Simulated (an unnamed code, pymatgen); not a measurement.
## Be₃CoN: calculated diffraction lines

```cif
data_sample
_cell_length_a 3.44901
_cell_length_b 3.44901
_cell_length_c 3.44901
_cell_angle_alpha 90.0000
_cell_angle_beta 90.0000
_cell_angle_gamma 90.0000
_space_group_name_H-M_alt 'Pm-3m'
_space_group_IT_number 221
loop_
_space_group_symop_operation_xyz
  'x,y,z'
  '-x,-y,-z'
  '-y,x,z'
  'y,-x,-z'
  '-x,-y,z'
  'x,y,-z'
  'y,-x,z'
  '-y,x,-z'
  'x,-y,-z'
  '-x,y,z'
  '-y,-x,-z'
  'y,x,z'
  '-x,y,-z'
  'x,-y,z'
  'y,x,-z'
  '-y,-x,z'
  'z,x,y'
  '-z,-x,-y'
  'z,-y,x'
  '-z,y,-x'
  'z,-x,-y'
  '-z,x,y'
  'z,y,-x'
  '-z,-y,x'
  '-z,x,-y'
  'z,-x,y'
  '-z,-y,-x'
  'z,y,x'
  '-z,-x,y'
  'z,x,-y'
  '-z,y,x'
  'z,-y,-x'
  'y,z,x'
  '-y,-z,-x'
  'x,z,-y'
  '-x,-z,y'
  '-y,z,-x'
  'y,-z,x'
  '-x,z,y'
  'x,-z,-y'
  '-y,-z,x'
  'y,z,-x'
  '-x,-z,-y'
  'x,z,y'
  'y,-z,-x'
  '-y,z,x'
  'x,-z,y'
  '-x,z,-y'
loop_
_atom_site_label
_atom_site_type_symbol
_atom_site_fract_x
_atom_site_fract_y
_atom_site_fract_z
_atom_site_occupancy
  Co1 Co 0.500000 0.500000 0.500000 1
  N1 N 0.000000 0.000000 0.000000 1
  Be1 Be 0.000000 0.000000 0.500000 1
```

A made-up structure: cell and coordinates come from a PBE relaxation of a made-up starting structure.

Predict the lines for Co Kα1 X-rays, λ = 1.78896 Å, 10° to 150° (lines of intensity 1 or more), with no thermal factor.

| 2θ (°) | d (Å) | I | hkl |
| --- | --- | --- | --- |
| 30.062 | 3.4490 | 45.9 | 100 |
| 43.033 | 2.4388 | 100.0 | 110 |
| 53.384 | 1.9913 | 32.8 | 111 |
| 62.489 | 1.7245 | 27.5 | 200 |
| 70.889 | 1.5424 | 18.2 | 210 |
| 78.879 | 1.4081 | 29.0 | 211 |
| 94.367 | 1.2194 | 18.8 | 220 |
| 102.161 | 1.1497 | 10.6 | 221, 300 |
| 110.193 | 1.0907 | 16.8 | 310 |
| 118.666 | 1.0399 | 21.6 | 311 |
| 127.896 | 0.9956 | 12.8 | 222 |
| 138.482 | 0.9566 | 11.1 | 320 |

The strongest lines are 110 at 43.03°, 100 at 30.06° and 111 at 53.38°. These are simulated lines (pymatgen; kinematic powder X-ray diffraction, neutral independent atoms without anomalous dispersion, Lorentz-polarisation factor of an unpolarised beam without monochromator).

Intensity goes as |F|² × multiplicity × Lorentz-polarisation factor, with F = Σ f exp(−B s²) × Σ exp 2πi(hx + ky + lz) over the elements, s = sin θ/λ (f in electrons):

| hkl | s (Å⁻¹) | Co: f·T × phase sum | N: f·T × phase sum | Be: f·T × phase sum | abs F | m | LP | I |
| --- | --- | --- | --- | --- | --- | --- | --- | --- |
| 110 | 0.205 | 20.93 × (1.00) | 4.48 × (1.00) | 2.03 × (-1.00) | 23.4 | 12 | 12.3 | 100.0 |
| 100 | 0.145 | 23.09 × (-1.00) | 5.47 × (1.00) | 2.52 × (1.00) | 15.1 | 6 | 26.9 | 45.8 |
| 310 | 0.458 | 13.26 × (1.00) | 2.09 × (1.00) | 1.44 × (-1.00) | 13.9 | 24 | 2.9 | 16.8 |

For 110, |F| is 74 % of what all atoms in phase would give; for 310 it is 71 %.

Run times and hardware (Be3CoN), all on 4 threads of Intel Xeon Platinum 8488C (Sapphire Rapids), shared host:

| program | run | level | atoms | k-mesh | cutoff | wall time |
| --- | --- | --- | --- | --- | --- | --- |
| pymatgen | X-ray powder pattern | – | – | – | – | 1.2 s |
| unnamed code | cell relaxation | PBE, spin-polarised | 5 | 7×7×7 | 420 eV | 5.1 s |

[Logs are printed without paths, hosts, clocks, repeated set-up lines and the standing remarks that a program may print on its own settings, such as how far it seeks lower states.]

[A formula made up here can match a known compound.]
